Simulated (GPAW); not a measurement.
## Optical response of ZnO (zincite)

Wanted: where ZnO (zincite) starts to absorb, how strongly, and its refractive index.

Calculated with GPAW 26.7.0; DFT, LDA, plane-wave PAW (GPAW data sets), scalar-relativistic, RPA, optical limit.

## (1) The starting structure

The structure is hexagonal, space group P6_3mc (No. 186). Conventional cell: a = 3.249 Å, b = 3.249 Å, c = 5.206 Å, α = 90.00°, β = 90.00°, γ = 120.00°. Nearest to Zn lie 4 O at 1.97 to 1.98 Å. O has 4 Zn at 1.97 to 1.98 Å nearest. Farther neighbours and most contacts between anions are not listed.

## (2) Ground state

First the ground state: is it a metal or has it a gap?

This step: DFT, LDA, plane-wave PAW (GPAW data sets), scalar-relativistic, ground state (GPAW 26.7.0).

gs.py reads:

```python
from ase import Atoms
from ase.dft.bandgap import bandgap
from gpaw import GPAW, PW, FermiDirac

atoms = Atoms(['Zn', 'Zn', 'O', 'O'],
              cell=[[3.249308000000, 0.000000000000, 0.000000000000],
                    [-1.624654000000, 2.813983272700, 0.000000000000],
                    [0.000000000000, 0.000000000000, 5.205709000000]],
              scaled_positions=[[0.666666666700, 0.333333333300, 0.000000000000],
                                [0.333333333300, 0.666666666700, 0.500000000000],
                                [0.333333333300, 0.666666666700, 0.879010000000],
                                [0.666666666700, 0.333333333300, 0.379010000000]],
              pbc=[True, True, True])
atoms.calc = GPAW(mode=PW(500), xc='LDA', kpts={'size': (9, 9, 5), 'gamma': True},
                  occupations=FermiDirac(0.05), maxiter=150, txt='gs.txt')
print('energy (eV)', atoms.get_potential_energy())
print('Fermi level (eV)', atoms.calc.get_fermi_level())
print('valence electrons', atoms.calc.get_number_of_electrons())
print('gap (eV)', bandgap(atoms.calc, output=None)[0])
print('direct gap (eV)', bandgap(atoms.calc, direct=True, output=None)[0])
atoms.calc.write('gs.gpw')
```

Run with:

```
$ OMP_NUM_THREADS=1 python gs.py
```

Numbers of over 12 decimals in the logs are rounded to 6 here.

The log of the run:

```text
__  _  _
 | _ |_)|_||  |
 |__||  | ||/\| - 26.7.0

Versions:
  Python: 3.12.14
  ASE:    3.29.0
  Numpy:  2.5.5
  Scipy:  1.18.1
  Libxc:  7.0.0

Input parameters:
  mode=PW(ecut=500.0),
  kpts=MonkhorstPack(size=(9, 9, 5), gamma=True),
  maxiter=150,
  occupations=Occupations(name='fermi-dirac', width=0.05, fixmagmom=False),
  xc=XC(name='LDA')

Diagonalizing LCAO Hamiltonian
Converting LCAO to pw mode

        O

        Zn

           O

           Zn

Atoms  # Å, Bohr magnetons
|   | symbol |         x |        y |        z |    initial magnetic moments |
| 0 |     Zn |  1.624654 | 0.937994 | 0.000000 | ( 0.0000,  0.0000,  0.0000) |
| 1 |     Zn | -0.000000 | 1.875989 | 2.602854 | ( 0.0000,  0.0000,  0.0000) |
| 2 |      O | -0.000000 | 1.875989 | 4.575870 | ( 0.0000,  0.0000,  0.0000) |
| 3 |      O |  1.624654 | 0.937994 | 1.973016 | ( 0.0000,  0.0000,  0.0000) |

Unit cell  # Å
| periodic |         x |        y |        z |  lengths |     angles |
|      yes |  3.249308 | 0.000000 | 0.000000 | 3.249308 |  90.000000 |
|      yes | -1.624654 | 2.813983 | 0.000000 | 3.249308 |  90.000000 |
|      yes |  0.000000 | 0.000000 | 5.205709 | 5.205709 | 120.000000 |

Number of symmetries: 6
Symmetry operations  # r_c * U_cc + t_c -> r_c
|   | kind |            matrix            |
| 0 |  σ   |  1, 1, 0,  0,-1, 0,  0, 0, 1 |
| 1 |  E   |  1, 0, 0,  0, 1, 0,  0, 0, 1 |
| 2 |  C3  |  0, 1, 0, -1,-1, 0,  0, 0, 1 |
| 3 |  σ   |  0,-1, 0, -1, 0, 0,  0, 0, 1 |
| 4 |  σ   | -1, 0, 0,  1, 1, 0,  0, 0, 1 |
| 5 |  C3  | -1,-1, 0,  1, 0, 0,  0, 0, 1 |

BZ-sampling:
  Number of BZ points: 405
  Number of IBZ points: 50

  Monkhorst-Pack size: [9, 9, 5]
  Monkhorst-Pack shift: [0, 0, 0]

K-points  # in reciprocal-cell coordinates
|     |                                coordinates |     weight |
|   0 | (  0.00000000,   0.00000000,   0.00000000) | 0.00246914 |
|   1 | (  0.00000000,   0.00000000,   0.20000000) | 0.00493827 |
|   2 | (  0.00000000,   0.00000000,   0.40000000) | 0.00493827 |
|   3 | (  0.11111111,   0.00000000,  -0.40000000) | 0.01481481 |
|   4 | (  0.11111111,   0.00000000,  -0.20000000) | 0.01481481 |
|   5 | (  0.11111111,   0.00000000,   0.00000000) | 0.01481481 |
|   6 | (  0.11111111,   0.00000000,   0.20000000) | 0.01481481 |
|   7 | (  0.11111111,   0.00000000,   0.40000000) | 0.01481481 |
|   8 | (  0.22222222,  -0.11111111,   0.00000000) | 0.01481481 |
|   9 | (  0.22222222,  -0.11111111,   0.20000000) | 0.02962963 |
| ... |                                            |            |
|  49 | (  0.44444444,   0.44444444,   0.40000000) | 0.02962963 |

Plane wave coefficients: 1228
Cutoff: 500.0 eV

Spin-components: 1 (collinear spins)
Bands:           26
Projectors:      22
Spin-degeneracy: 2
Datatype:        complex128

Parallelization:
  kpt:    1
  domain: 1
  band:   1

Density:
  Valence electrons: 36.0
  Components: 1
  Grid points: [18 18 27]
  Charge: 0.0  # |e|

Potential:
  Grid points: [18 18 27]

species:
  Zn:
    name:    Zinc
    id:
    Z:       30.0
    valence: 12
    core:    18
    charge:  0.0  # [|e|]
    compensation charges:
      type: gauss
      rc: 0.37  # [Å]
      lmax: 2
    cutoffs:
      filter: 2.14  # [Å]
      core: 2.28  # [Å]
    projectors
    | kind |    occ | energy [eV] | rcut [Å] |
    |   4s |  2.000 |      -6.218 |    1.286 |
    |   4p |  0.000 |      -1.230 |    1.270 |
    |   3d | 10.000 |     -10.426 |    1.180 |
    |    s |        |      20.994 |    1.286 |
    |    p |        |      25.981 |    1.270 |
    |    d |        |      16.786 |    1.180 |

    Using partial waves for Zn as LCAO basis

  O:
    name:    Oxygen
    id:
    Z:       8.0
    valence: 6
    core:    2
    charge:  0.0  # [|e|]
    compensation charges:
      type: gauss
      rc: 0.21  # [Å]
      lmax: 2
    cutoffs:
      filter: 1.17  # [Å]
      core: 0.83  # [Å]
    projectors
    | kind |    occ | energy [eV] | rcut [Å] |
    |   2s |  2.000 |     -23.752 |    0.688 |
    |   2p |  4.000 |      -9.195 |    0.598 |
    |    s |        |       3.459 |    0.688 |
    |    p |        |      18.016 |    0.598 |
    |    d |        |       0.000 |    0.619 |

    Using partial waves for O as LCAO basis

Reference energy: -101631.619544  # eV

eigensolver:
  PPCG
  Converge bands: occupied
  niter=2

density mixing:
  MSR1-Mixer
  Pratt-step length: 0.05
  Maximum mixing coefficient: 0.75
  Old densities: 10
  SVD Regularization: 0.005
  Good broyden scale: 1.0
  Trust region scale: 1.0
  Backstep threshold: 4.0
  History deletion threshold: 6.0
  Fourier metric: weight=20.0, sigma=0.015

occupation numbers:
  Fermi-Dirac:
    width: 0.0500  # eV

poisson solver:
  ecut: 4000.0  # eV

xc functional:
  name: None

convergence criteria:
- Maximum [total energy] change in last 3 cyles: 0.0005 eV / valence electron
- Maximum integral of absolute [dens]ity change: 0.0001 electrons / valence electron
- Maximum integral of absolute [eigenst]ate change: 4e-08 eV^2 / valence electron
maximum number of iterations: 150

SCF iterations
|iter     |      energy | eigst |  dens |
|iter:   1||  -23.691250 | +0.28 |       |
|iter:   2||  -22.923581 | -1.37 | -1.01 |
|iter:   3||  -21.017907 | -0.60 | -1.06 |
|iter:   4||  -20.989518 | -3.11 | -1.63 |
|iter:   5||  -20.979591 | -2.75 | -1.89 |
|iter:   6||  -20.979579c| -4.49 | -3.06 |
|iter:   7||  -20.979598c| -5.50 | -3.43 |
|iter:   8||  -20.979603c| -6.45 | -3.74 |
|iter:   9||  -20.979603c| -7.86c| -5.12c|

Converged in 9 steps
SCF loop duration: 30.474 s (3.386 s/step)
Energy contributions relative to reference atoms: (reference = -101631.619544)

Energy contributions:
  Kinetic:          29.363970
  Coulomb:         -24.484671
  Zero:             -0.076065
  External:          0.000000
  Xc:              -25.782833
  Entropy:          -0.000009
  Spinorbit:         0.000000
  ----------------------------
  Free energy:     -20.979608
  Extrapolated:    -20.979603

dipole moment: (0.000020, -0.000011, -8.252127)  # |e|*Ang

Fermi level: 3.871
Eigenvalues  # (at kpt = [0.000, 0.000, 0.000])
| band index |      eig [eV] | occ [0-2] |
|          0 |       -14.379 |     2.000 |
|        ... |               |           |
|         10 |        -0.872 |     2.000 |
|         11 |        -0.872 |     2.000 |
|         12 |        -0.598 |     2.000 |
|         13 |         2.659 |     2.000 |
|         14 |         2.659 |     2.000 |
|         15 |         3.406 |     2.000 |
|         16 |         3.476 |     1.999 |
|         17 |         3.476 |     1.999 |
|         18 |         4.181 |     0.004 |
|         19 |         8.532 |     0.000 |
|         20 |        11.598 |     0.000 |
|         21 |        16.112 |     0.000 |
|         22 |        16.112 |     0.000 |
|         23 |        17.355 |     0.000 |
|         24 |        17.389 |     0.000 |
|         25 |        17.389 |     0.000 |

Gap: 0.705 eV
Transition (v -> c):
  (s=0, k=0, n=17, [0.00, 0.00, 0.00]) -> (s=0, k=0, n=18, [0.00, 0.00, 0.00])
No difference between direct/indirect transitions

--- standard output ---
energy (eV) -20.979603
Fermi level (eV) 3.870925
valence electrons 36.0
gap (eV) 0.704953
direct gap (eV) 0.704953
```

Elapsed: 33 s, on 1 thread of Arm Neoverse V1, shared host; peak memory 0.17 GiB.

This step gave:

- energy: -20.98 eV
- Fermi energy: 3.871 eV
- gap on the k-mesh: 0.7050 eV
- direct gap on the mesh: 0.7050 eV
- electrons: 36

There is a gap, 0.70 eV on this mesh (points off the mesh can give less), so no carriers' term is needed.

## (3) Bands for the response

The response needs many more empty bands than the density does.

This step: DFT, LDA, plane-wave PAW (GPAW data sets), scalar-relativistic, bands at fixed density (GPAW 26.7.0).

nscf.py reads:

```python
from ase.dft.bandgap import bandgap
from gpaw import GPAW, FermiDirac

calc = GPAW('gs.gpw').fixed_density(kpts={'size': (12, 12, 6), 'gamma': True}, nbands=48, convergence={'bands': 42},
                                    occupations=FermiDirac(0.001), txt='nscf.txt')
print('gap (eV)', bandgap(calc, output=None)[0])
print('direct gap (eV)', bandgap(calc, direct=True, output=None)[0])
print('top band over the Fermi level (eV)', min(calc.get_eigenvalues(kpt=k)[41] for k in range(len(calc.get_ibz_k_points()))) - calc.get_fermi_level())
calc.write('full.gpw', mode='all')
```

Run with:

```
$ OMP_NUM_THREADS=1 python nscf.py
```

The log of the run:

```text
Diagonalizing LCAO Hamiltonian
Converting LCAO to pw mode
convergence criteria:
- Maximum integral of absolute [eigenst]ate change: 4e-08 eV^2 / valence electron
maximum number of iterations: 150

SCF iterations
|iter     |      energy | eigst |  dens |
|iter:   1||             | +3.47 |       |
|iter:   2||             | +2.39 |       |
|iter:   3||             | +1.79 |       |
|iter:   4||             | +1.05 |       |
|iter:   5||             | +0.33 |       |
|iter:   6||             | -0.41 |       |
|iter:   7||             | -1.09 |       |
|iter:   8||             | -1.78 |       |
|iter:   9||             | -2.43 |       |
|iter:  10||             | -3.10 |       |
|iter:  11||             | -3.74 |       |
|iter:  12||             | -4.38 |       |
|iter:  13||             | -5.00 |       |
|iter:  14||             | -5.66 |       |
|iter:  15||             | -6.28 |       |
|iter:  16||             | -6.91 |       |
|iter:  17||             | -7.56c|       |
SCF steps: 17
  __  _  _
 | _ |_)|_||  |
 |__||  | ||/\| - 26.7.0

Versions:
  Python: 3.12.14
  ASE:    3.29.0
  Numpy:  2.5.5
  Scipy:  1.18.1
  Libxc:  7.0.0

Input parameters:
  mode=PW(ecut=500.0),
  convergence={'bands': 42},
  gpts=array([18, 18, 27]),
  kpts=MonkhorstPack(size=(12, 12, 6), gamma=True),
  maxiter=150,
  nbands=48,
  occupations=Occupations(name='fermi-dirac', width=0.001, fixmagmom=False),
  parallel={},
  xc=XC(name='LDA')

--- standard output ---
gap (eV) 0.704953
direct gap (eV) 0.704953
top band over the Fermi level (eV) 29.985399
```

Run time: 3.2 min. Hardware: 1 thread; peak memory 0.27 GiB.

(Continued in part 2 of 2.)

[Machine, clock and banner lines and Python warnings are left out of the logs.]

[Logs are printed without paths, hosts, clocks, repeated set-up lines and the standing remarks that a program may print on its own settings, such as how far it seeks lower states.]

[Hosts, paths, dates, database ids (printed as entryN), source tags and the programs' standing remarks are cut or masked in the printed files.]
